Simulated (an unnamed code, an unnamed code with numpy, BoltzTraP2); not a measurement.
# Band extrema and thermoelectric coefficients of LiCuBr2 (invented, alpha-NaFeO2 type), part 2 of 2

Aim: where do the bands of LiCuBr2 (invented, alpha-NaFeO2 type) have their extrema, how heavy are electrons and holes, and what Seebeck coefficient follows?

unnamed code; DFT PBEsol, scalar-relativistic, plane waves, PAW.

So far. Step 5 (Bands over the whole zone): The path shows an indirect gap of 1.68 eV (valence top at F, conduction bottom at Γ). The least direct gap is 1.81 eV. Step 7 (Curvature at the band edges): The refined gap is 1.680 eV, 17 meV under the value on the ground-state mesh, which misses an extremum.

## 8. Transport from the interpolated bands

The bands are interpolated by star functions and summed on a fine mesh. With rigid bands and one relaxation time τ, the Seebeck coefficient is free of τ and the conductivities scale with it.

This step: DFT PBEsol, scalar-relativistic, plane waves, PAW (unnamed code with numpy post-processing).

This step gave:

```
hole density-of-states mass at 300 K     : 6.19 m_e, all valleys
electron density-of-states mass at 300 K : 0.268 m_e, all valleys; rough where light
gap used                                 : 1.680 eV
```

Rigid bands, constant relaxation time; rows that the mesh does not resolve are left out; y agrees with x. Transport, by row, the first 40 of 48 rows:

| T (K) | doping (cm^-3, + holes) | mu - E_VBM (eV) | S x (uV/K) | S z (uV/K) | sigma/tau x (1/(Ω m s)) | sigma/tau z (1/(Ω m s)) | kappa_e/tau x (W/(m K s)) | kappa_e/tau z (W/(m K s)) | S² sigma/tau x (W/(m K² s)) | S² sigma/tau z (W/(m K² s)) | R_H, B along z (cm³/C) | Lorenz number (1e-8 V²/K²) | conductivity mass (m_e) | minority/majority carriers | mean S with tau ~ 1/DOS (uV/K) |
| --- | --- | --- | --- | --- | --- | --- | --- | --- | --- | --- | --- | --- | --- | --- | --- |
| 300 | -1.00e21 | 2.32 | -33.7 | -31.9 | 5.84e19 | 5.39e19 | 4.22e14 | 3.89e14 | 6.64e10 | 5.47e10 | -0.0064 | 2.41 | 0.495 | 4.00e-40 | -11.2 |
| 300 | -3.00e20 | 2.15 | -42.1 | -39.7 | 2.27e19 | 2.20e19 | 1.80e14 | 1.74e14 | 4.02e10 | 3.48e10 | -0.0211 | 2.64 | 0.376 | 9.70e-37 | 50 |
| 300 | -1.00e20 | 1.952 | -39 | -38.7 | 9.08e18 | 9.01e18 | 6.50e13 | 6.44e13 | 1.38e10 | 1.35e10 | -0.0623 | 2.38 | 0.311 | 6.20e-33 | -19.8 |
| 300 | -3.00e19 | 1.803 | -80.8 | -80.7 | 2.95e18 | 2.94e18 | 1.96e13 | 1.95e13 | 1.92e10 | 1.91e10 | -0.208 | 2.21 | 0.287 | 6.50e-30 | -51.9 |
| 300 | -1.00e19 | 1.732 | -144.3 | -144.1 | 1.01e18 | 1.01e18 | 6.17e12 | 6.16e12 | 2.11e10 | 2.11e10 | -0.624 | 2.03 | 0.278 | 3.10e-28 | -105.2 |
| 300 | -3.00e18 | 1.684 | -234.1 | -233.9 | 3.08e17 | 3.08e17 | 1.76e12 | 1.76e12 | 1.69e10 | 1.69e10 | -2.08 | 1.91 | 0.275 | 6.70e-27 | -188.9 |
| 300 | -1.00e18 | 1.65 | -324.3 | -324.2 | 1.03e17 | 1.03e17 | 5.77e11 | 5.77e11 | 1.08e10 | 1.08e10 | -6.25 | 1.87 | 0.274 | 7.30e-26 | -276.8 |
| 300 | -1.00e17 | 1.588 | -520.7 | -520.5 | 1.03e16 | 1.03e16 | 5.72e10 | 5.71e10 | 2.80e9 | 2.80e9 | -62.5 | 1.85 | 0.273 | 8.00e-24 | -471.9 |
| 300 | 1.00e17 | 0.2135 | 965.9 | 945.2 | 1.52e15 | 2.30e15 | 9.48e9 | 1.23e10 | 1.42e9 | 2.05e9 | 55.6 | 1.95 | 1.58 | 8.10e-24 | 862.6 |
| 300 | 1.00e18 | 0.154 | 767.5 | 746.8 | 1.52e16 | 2.30e16 | 9.48e10 | 1.23e11 | 8.96e9 | 1.28e10 | 5.56 | 1.95 | 1.58 | 8.10e-26 | 664.3 |
| 300 | 3.00e18 | 0.1255 | 672.9 | 652.2 | 4.56e16 | 6.90e16 | 2.84e11 | 3.69e11 | 2.06e10 | 2.93e10 | 1.85 | 1.95 | 1.58 | 9.00e-27 | 569.7 |
| 300 | 1.00e19 | 0.0943 | 569.4 | 548.7 | 1.52e17 | 2.30e17 | 9.48e11 | 1.23e12 | 4.93e10 | 6.91e10 | 0.556 | 1.95 | 1.58 | 8.10e-28 | 466.4 |
| 300 | 3.00e19 | 0.0656 | 475.4 | 454.7 | 4.55e17 | 6.87e17 | 2.84e12 | 3.68e12 | 1.03e11 | 1.42e11 | 0.185 | 1.95 | 1.59 | 8.90e-29 | 372.9 |
| 300 | 1.00e20 | 0.0334 | 373.8 | 353.1 | 1.51e18 | 2.27e18 | 9.39e12 | 1.21e13 | 2.11e11 | 2.83e11 | 0.0555 | 1.95 | 1.6 | 7.60e-30 | 273 |
| 300 | 3.00e20 | 0.002 | 284.8 | 264 | 4.49e18 | 6.63e18 | 2.77e13 | 3.54e13 | 3.64e11 | 4.62e11 | 0.0184 | 1.94 | 1.62 | 7.60e-31 | 188.2 |
| 300 | 1.00e21 | -0.038 | 195.9 | 174.6 | 1.46e19 | 2.05e19 | 8.79e13 | 1.10e14 | 5.60e11 | 6.26e11 | 0.00544 | 1.92 | 1.7 | 4.80e-32 | 110.5 |
| 600 | -1.00e21 | 2.31 | -64.7 | -61.1 | 5.76e19 | 5.30e19 | 8.23e14 | 7.52e14 | 2.41e11 | 1.97e11 | -0.00642 | 2.38 | 0.503 | 6.40e-20 | -5.5 |
| 600 | -3.00e20 | 2.122 | -79 | -75 | 2.20e19 | 2.13e19 | 3.71e14 | 3.51e14 | 1.38e11 | 1.20e11 | -0.0214 | 2.79 | 0.388 | 8.10e-18 | 33.5 |
| 600 | -1.00e20 | 1.938 | -83.6 | -82.2 | 8.86e18 | 8.76e18 | 1.33e14 | 1.30e14 | 6.19e10 | 5.92e10 | -0.0627 | 2.49 | 0.319 | 8.50e-16 | -34.7 |
| 600 | -3.00e19 | 1.785 | -144.5 | -143.8 | 2.87e18 | 2.86e18 | 3.64e13 | 3.59e13 | 5.99e10 | 5.91e10 | -0.209 | 2.11 | 0.295 | 5.50e-14 | -99.4 |
| 600 | -1.00e19 | 1.696 | -224.3 | -223.7 | 9.80e17 | 9.77e17 | 1.16e13 | 1.15e13 | 4.93e10 | 4.89e10 | -0.625 | 1.96 | 0.288 | 9.20e-13 | -175.2 |
| 600 | -3.00e18 | 1.622 | -322.3 | -321.8 | 2.96e17 | 2.96e17 | 3.40e12 | 3.37e12 | 3.08e10 | 3.07e10 | -2.08 | 1.91 | 0.285 | 1.30e-11 | -271 |
| 600 | -1.00e18 | 1.562 | -415.3 | -414.8 | 9.91e16 | 9.90e16 | 1.13e12 | 1.11e12 | 1.71e10 | 1.70e10 | -6.25 | 1.89 | 0.284 | 1.20e-10 | -363.2 |
| 600 | -1.00e17 | 1.441 | -612.9 | -612.4 | 9.92e15 | 9.91e15 | 1.12e11 | 1.11e11 | 3.73e9 | 3.72e9 | -62.5 | 1.88 | 0.284 | 1.30e-8 | -560.5 |
| 600 | 1.00e17 | 0.5012 | 1058 | 1036 | 1.27e15 | 1.60e15 | 9.56e9 | 1.11e10 | 1.42e9 | 1.72e9 | 54.5 | 1.21 | 2.04 | 1.30e-8 | 980.9 |
| 600 | 1.00e18 | 0.3821 | 859.5 | 838 | 1.27e16 | 1.60e16 | 9.56e10 | 1.11e11 | 9.38e9 | 1.13e10 | 5.45 | 1.21 | 2.04 | 1.30e-10 | 782.5 |
| 600 | 3.00e18 | 0.3253 | 764.8 | 743.3 | 3.81e16 | 4.81e16 | 2.87e11 | 3.32e11 | 2.23e10 | 2.66e10 | 1.82 | 1.21 | 2.04 | 1.40e-11 | 687.9 |
| 600 | 1.00e19 | 0.263 | 661.1 | 639.6 | 1.27e17 | 1.60e17 | 9.55e11 | 1.11e12 | 5.55e10 | 6.55e10 | 0.545 | 1.21 | 2.04 | 1.30e-12 | 584.2 |
| 600 | 3.00e19 | 0.2061 | 566.5 | 545 | 3.81e17 | 4.80e17 | 2.86e12 | 3.32e12 | 1.22e11 | 1.43e11 | 0.182 | 1.21 | 2.04 | 1.40e-13 | 489.8 |
| 600 | 1.00e20 | 0.1433 | 463.1 | 441.6 | 1.27e18 | 1.59e18 | 9.51e12 | 1.10e13 | 2.72e11 | 3.11e11 | 0.0544 | 1.21 | 2.05 | 1.30e-14 | 387 |
| 600 | 3.00e20 | 0.085 | 369.2 | 347.9 | 3.78e18 | 4.72e18 | 2.82e13 | 3.26e13 | 5.15e11 | 5.71e11 | 0.0181 | 1.21 | 2.07 | 1.40e-15 | 294.9 |
| 600 | 1.00e21 | 0.0177 | 267.7 | 247.1 | 1.24e19 | 1.51e19 | 9.10e13 | 1.04e14 | 8.85e11 | 9.22e11 | 0.0054 | 1.2 | 2.12 | 1.10e-16 | 199.1 |
| 900 | -1.00e21 | 2.292 | -92 | -86.5 | 5.63e19 | 5.15e19 | 1.20e15 | 1.08e15 | 4.76e11 | 3.86e11 | -0.00645 | 2.36 | 0.515 | 5.10e-13 | 6 |
| 900 | -3.00e20 | 2.085 | -116.1 | -110.4 | 2.12e19 | 2.02e19 | 5.39e14 | 5.02e14 | 2.85e11 | 2.47e11 | -0.0217 | 2.81 | 0.405 | 2.50e-11 | 11.3 |
| 900 | -1.00e20 | 1.907 | -136.5 | -132.9 | 8.37e18 | 8.22e18 | 2.07e14 | 1.96e14 | 1.56e11 | 1.45e11 | -0.0639 | 2.72 | 0.339 | 7.40e-10 | -54.2 |
| 900 | -3.00e19 | 1.748 | -202.7 | -200.4 | 2.72e18 | 2.70e18 | 5.89e13 | 5.65e13 | 1.12e11 | 1.08e11 | -0.211 | 2.38 | 0.312 | 1.90e-8 | -135.5 |
| 900 | -1.00e19 | 1.639 | -285.8 | -283.9 | 9.30e17 | 9.23e17 | 1.90e13 | 1.83e13 | 7.59e10 | 7.44e10 | -0.632 | 2.25 | 0.304 | 2.30e-7 | -220.4 |
| 900 | -3.00e18 | 1.537 | -385.4 | -383.6 | 2.81e17 | 2.80e17 | 5.61e12 | 5.41e12 | 4.18e10 | 4.11e10 | -2.1 | 2.19 | 0.301 | 2.90e-6 | -320.1 |
| 900 | -1.00e18 | 1.45 | -478.9 | -477.1 | 9.40e16 | 9.34e16 | 1.86e12 | 1.80e12 | 2.16e10 | 2.13e10 | -6.31 | 2.18 | 0.3 | 2.70e-5 | -413.6 |
| 900 | -1.00e17 | 1.27 | -675.9 | -674 | 9.44e15 | 9.38e15 | 1.99e11 | 1.94e11 | 4.31e9 | 4.26e9 | -62.9 | 2.33 | 0.3 | 0.0027 | -611.3 |

Mean of the diagonal. Seebeck coefficient against p-type doping:

| p-type doping (cm^-3) | 300 K (μV/K) | 600 K (μV/K) | 900 K (μV/K) |
| --- | --- | --- | --- |
| 1.0e17 | 959 | 1051 | 1030 |
| 1.0e18 | 761 | 852 | 884 |
| 3.0e18 | 666 | 758 | 790 |
| 1.0e19 | 562 | 654 | 686 |
| 3.0e19 | 468 | 559 | 591 |
| 1.0e20 | 367 | 456 | 488 |
| 3.0e20 | 278 | 362 | 393 |
| 1.0e21 | 189 | 261 | 289 |

The density of states has structure finer than the step of the table below, so its rows give means over 0.1 eV, whole bins alone (the curve runs from -1.5 to 3.16 eV). Peaks (eV: height): -1.14: 15.6, -0.96: 43.0, -0.92: 39.3, -0.30: 12.3.

Table of density of states by energy, zero at the valence-band maximum; means over each step:

| energy (eV) | density of states (states/eV/cell) |
| --- | --- |
| -1.4 | 0 |
| -1.3 | 0.920 |
| -1.2 | 7.43 |
| -1.1 | 11.9 |
| -1.0 | 13.9 |
| -0.9 | 24.5 |
| -0.8 | 1.41 |
| -0.7 | 0 |
| -0.6 | 0.365 |
| -0.5 | 5.42 |
| -0.4 | 9.18 |
| -0.3 | 10.9 |
| -0.2 | 8.31 |
| -0.1 | 5.24 |
| 0.0 | 0.566 |
| 0.1 | 0 |
| 0.2 | 0 |
| 0.3 | 0 |
| 0.4 | 0 |
| 0.5 | 0 |
| 0.6 | 0 |
| 0.7 | 0 |
| 0.8 | 0 |
| 0.9 | 0 |
| 1.0 | 0 |
| 1.1 | 0 |
| 1.2 | 0 |
| 1.3 | 0 |
| 1.4 | 0 |
| 1.5 | 0 |
| 1.6 | 0 |
| 1.7 | 0.00935 |
| 1.8 | 0.0263 |
| 1.9 | 0.0393 |
| 2.0 | 0.0501 |
| 2.1 | 0.0832 |
| 2.2 | 0.268 |
| 2.3 | 0.408 |
| 2.4 | 0.537 |
| 2.5 | 0.666 |
| 2.6 | 0.818 |
| 2.7 | 1.01 |
| 2.8 | 1.31 |
| 2.9 | 1.68 |
| 3.0 | 1.89 |
| 3.1 | 1.90 |

Settings: bands on 18×18×18 points, 3239 star functions (5 a point), sums on 120×120×120; no shift of the gap.

The thermal density-of-states mass of electrons, 0.27 mₑ, agrees with 0.26 mₑ from the curvature and the valley count.

## 9. The same bands in BoltzTraP2

A public code on the same bands checks the own sums.

This step: DFT PBEsol, scalar-relativistic, plane waves, PAW; rigid bands, constant relaxation time (BoltzTraP2 26.3.1).

The run is started by

```sh
> btp2 -vv -n 2 interpolate -m 5 -e -0.1 -E 0.1 boltztrap.boltztrap
> btp2 -vv -n 2 integrate interpolation.bt2 300:801:250
```

Wall time 9.4 s (2 threads of Arm Neoverse N1, shared host); peak memory 0.74 GiB.

Resolved: 1.6 or more steps of the interpolation mesh to the thermal or Fermi wavevector, and some 400 points in the thermal shell; interpolated between the rows of .condtens and .halltens to the stated doping; y agrees with x. Transport, by row:

| T (K) | doping (cm^-3, + holes) | mu - E_VBM (eV) | S x (uV/K) | S z (uV/K) | sigma/tau x (1/(Ω m s)) | sigma/tau z (1/(Ω m s)) | kappa_e/tau x (W/(m K s)) | kappa_e/tau z (W/(m K s)) | R_H xyz, B along z (cm³/C) | resolved by the mesh |
| --- | --- | --- | --- | --- | --- | --- | --- | --- | --- | --- |
| 300 | -1.00e21 | 2.321 | -30.9 | -33.2 | 5.82e19 | 5.39e19 | 4.25e14 | 3.88e14 | -0.00643 | yes |
| 300 | -3.00e20 | 2.15 | -41.1 | -41 | 2.34e19 | 2.19e19 | 1.74e14 | 1.75e14 | -0.0205 | yes |
| 300 | -1.00e20 | 1.952 | -37.1 | -35.3 | 8.79e18 | 9.16e18 | 6.76e13 | 6.49e13 | -0.0645 | no |
| 300 | -3.00e19 | 1.802 | -77.8 | -82.6 | 2.95e18 | 2.83e18 | 1.92e13 | 1.93e13 | -0.208 | no |
| 300 | -1.00e19 | 1.731 | -140.7 | -141.6 | 1.04e18 | 9.98e17 | 6.10e12 | 6.03e12 | -0.607 | no |
| 300 | -1.00e18 | 1.65 | -326.5 | -323.2 | 1.06e17 | 1.04e17 | 5.60e11 | 5.59e11 | -6.08 | no |
| 300 | 1.00e18 | 0.1543 | 766.8 | 747 | 1.52e16 | 2.29e16 | 9.52e10 | 1.23e11 | 5.56 | yes |
| 300 | 1.00e19 | 0.0946 | 568.8 | 548.9 | 1.52e17 | 2.28e17 | 9.54e11 | 1.23e12 | 0.556 | yes |
| 300 | 3.00e19 | 0.0658 | 474.8 | 454.9 | 4.55e17 | 6.83e17 | 2.86e12 | 3.68e12 | 0.185 | yes |
| 300 | 1.00e20 | 0.0336 | 373.3 | 353.4 | 1.51e18 | 2.26e18 | 9.44e12 | 1.21e13 | 0.0554 | yes |
| 300 | 3.00e20 | 0.0022 | 284.6 | 264.4 | 4.50e18 | 6.61e18 | 2.78e13 | 3.53e13 | 0.0184 | yes |
| 300 | 1.00e21 | -0.038 | 195.9 | 175 | 1.46e19 | 2.05e19 | 8.81e13 | 1.09e14 | 0.00543 | yes |
| 550 | -1.00e21 | 2.312 | -59.8 | -56.8 | 5.77e19 | 5.32e19 | 7.59e14 | 6.93e14 | -0.00642 | yes |
| 550 | -3.00e20 | 2.127 | -72.9 | -69 | 2.23e19 | 2.14e19 | 3.38e14 | 3.24e14 | -0.0213 | yes |
| 550 | -1.00e20 | 1.942 | -76 | -73.7 | 8.86e18 | 8.92e18 | 1.21e14 | 1.18e14 | -0.063 | yes |
| 550 | -3.00e19 | 1.788 | -133.1 | -136.3 | 2.87e18 | 2.83e18 | 3.37e13 | 3.29e13 | -0.21 | no |
| 550 | -1.00e19 | 1.702 | -210.6 | -213.1 | 9.92e17 | 9.66e17 | 1.06e13 | 1.06e13 | -0.621 | yes |
| 550 | -1.00e18 | 1.577 | -401.4 | -402.6 | 1.01e17 | 9.84e16 | 1.02e12 | 1.02e12 | -6.17 | yes |
| 550 | 1.00e18 | 0.3422 | 850.7 | 828.7 | 1.31e16 | 1.69e16 | 9.89e10 | 1.16e11 | 5.43 | yes |
| 550 | 1.00e19 | 0.233 | 652.3 | 630.3 | 1.31e17 | 1.69e17 | 9.89e11 | 1.16e12 | 0.543 | yes |
| 550 | 3.00e19 | 0.1808 | 557.8 | 535.8 | 3.94e17 | 5.06e17 | 2.96e12 | 3.46e12 | 0.181 | yes |
| 550 | 1.00e20 | 0.1232 | 454.4 | 432.5 | 1.31e18 | 1.68e18 | 9.84e12 | 1.15e13 | 0.0542 | yes |
| 550 | 3.00e20 | 0.0695 | 360.8 | 339.1 | 3.91e18 | 4.97e18 | 2.92e13 | 3.40e13 | 0.018 | yes |
| 550 | 1.00e21 | 0.007 | 260.2 | 239.1 | 1.28e19 | 1.59e19 | 9.37e13 | 1.08e14 | 0.00537 | yes |
| 800 | -1.00e21 | 2.299 | -83.4 | -78.5 | 5.68e19 | 5.20e19 | 1.08e15 | 9.75e14 | -0.00644 | yes |
| 800 | -3.00e20 | 2.098 | -103.8 | -98.3 | 2.15e19 | 2.06e19 | 4.86e14 | 4.58e14 | -0.0216 | yes |
| 800 | -1.00e20 | 1.919 | -118.9 | -115.4 | 8.53e18 | 8.48e18 | 1.83e14 | 1.75e14 | -0.0637 | yes |
| 800 | -3.00e19 | 1.762 | -182.1 | -182.9 | 2.77e18 | 2.74e18 | 5.12e13 | 4.89e13 | -0.211 | yes |
| 800 | -1.00e19 | 1.66 | -263.8 | -265.3 | 9.50e17 | 9.34e17 | 1.64e13 | 1.58e13 | -0.628 | yes |
| 800 | -1.00e18 | 1.489 | -456.4 | -457.8 | 9.64e16 | 9.46e16 | 1.59e12 | 1.54e12 | -6.26 | yes |
| 800 | 1.00e18 | 0.5477 | 882.3 | 864.2 | 1.11e16 | 1.31e16 | 8.09e10 | 9.02e10 | 5.64 | yes |
| 800 | 1.00e19 | 0.389 | 683.9 | 665.8 | 1.11e17 | 1.31e17 | 8.06e11 | 8.99e11 | 0.564 | yes |
| 800 | 3.00e19 | 0.3131 | 589.2 | 571.2 | 3.32e17 | 3.92e17 | 2.42e12 | 2.69e12 | 0.188 | yes |
| 800 | 1.00e20 | 0.2297 | 485.5 | 467.5 | 1.10e18 | 1.30e18 | 8.03e12 | 8.95e12 | 0.0563 | yes |
| 800 | 3.00e20 | 0.1527 | 391 | 373.2 | 3.30e18 | 3.87e18 | 2.39e13 | 2.66e13 | 0.0188 | yes |
| 800 | 1.00e21 | 0.0655 | 287.8 | 270.4 | 1.08e19 | 1.25e19 | 7.77e13 | 8.60e13 | 0.00562 | yes |

Where its mesh resolves the carriers it lies within 2 µV/K of the own sums, in the mean over directions.

## 10. Transport again, with the gap or the interpolation changed

Another number of star functions tests whether the interpolation has settled.

This step: DFT PBEsol, scalar-relativistic, plane waves, PAW (unnamed code with numpy post-processing).

Mean of the diagonal. Table of Seebeck coefficient by n-type doping:

| n-type doping (cm^-3) | 300 K (μV/K) | 600 K (μV/K) | 900 K (μV/K) |
| --- | --- | --- | --- |
| 1.0e17 | -521 | -613 | -675 |
| 1.0e18 | -324 | -415 | -478 |
| 3.0e18 | -234 | -322 | -385 |
| 1.0e19 | -144 | -224 | -285 |
| 3.0e19 | -80.7 | -144 | -202 |
| 1.0e20 | -38.9 | -83.1 | -135 |
| 3.0e20 | -41.3 | -77.7 | -114 |
| 1.0e21 | -33.1 | -63.5 | -90.1 |

Mean of the diagonal. Table of Seebeck coefficient by p-type doping:

| p-type doping (cm^-3) | 300 K (μV/K) | 600 K (μV/K) | 900 K (μV/K) |
| --- | --- | --- | --- |
| 1.0e17 | 959 | 1051 | 1030 |
| 1.0e18 | 760 | 852 | 884 |
| 3.0e18 | 666 | 758 | 790 |
| 1.0e19 | 562 | 654 | 686 |
| 3.0e19 | 468 | 559 | 591 |
| 1.0e20 | 367 | 456 | 488 |
| 3.0e20 | 278 | 362 | 393 |
| 1.0e21 | 189 | 261 | 289 |

Settings: bands on 18×18×18 points, 7679 star functions (12 a point), sums on 120×120×120; no shift of the gap.

For p-type 1e18 cm⁻³ at 900 K the Seebeck coefficient goes from 884 to 884 µV/K.

## 11. Results

```yaml
gap: 1.680 eV, indirect
valence_band_maximum: F
conduction_band_minimum: Γ
electron_masses_m: 0.262, 0.263, 0.263
hole_masses_m: 0.548, 1.74, 4.32
hole_valleys: 3
seebeck_coefficient_at_300_k_n_type_1e19_cm_minus3_x_y_z: -144, -144, -144 µV/K
seebeck_coefficient_at_300_k_p_type_1e19_cm_minus3_x_y_z: 569, 569, 549 µV/K
```

What this shows: LiCuBr2 (invented, alpha-NaFeO2 type) has an indirect gap of 1.68 eV at this level, from F to Γ, with conductivity masses of 0.26 mₑ (from the curvature) for electrons and 1.1 mₑ for holes. The conduction valley is nearly isotropic. At 1e20 cm⁻³ and 300 K the power factor over τ is larger for holes, by a factor of 17; equal relaxation times are assumed, which favours heavy bands. BoltzTraP2 and the finer own interpolation differ by 0 µV/K in the median over 8 shared points, 1 at most. Between 1e17 and 1e18 cm⁻³ the Seebeck coefficient of holes falls by 198 µV/K, the (k/e) ln 10 = 198 µV/K a decade of a non-degenerate gas. Semilocal functionals usually give gaps that are too small, and light masses that are too light along with them. Spin–orbit coupling is left out, which can shift and split bands of the heavier elements. The structure was built on a prototype and is not known to exist; its stability against other structures was not tested.

[Launcher and loader lines and one remark on files are left out of these logs.]

[Logs are printed without paths, hosts, clocks, repeated set-up lines and the standing remarks that a program may print on its own settings, such as how far it seeks lower states.]

[Hosts, paths, dates, database ids (printed as entryN), source tags and the programs' standing remarks are cut or masked in the printed files.]
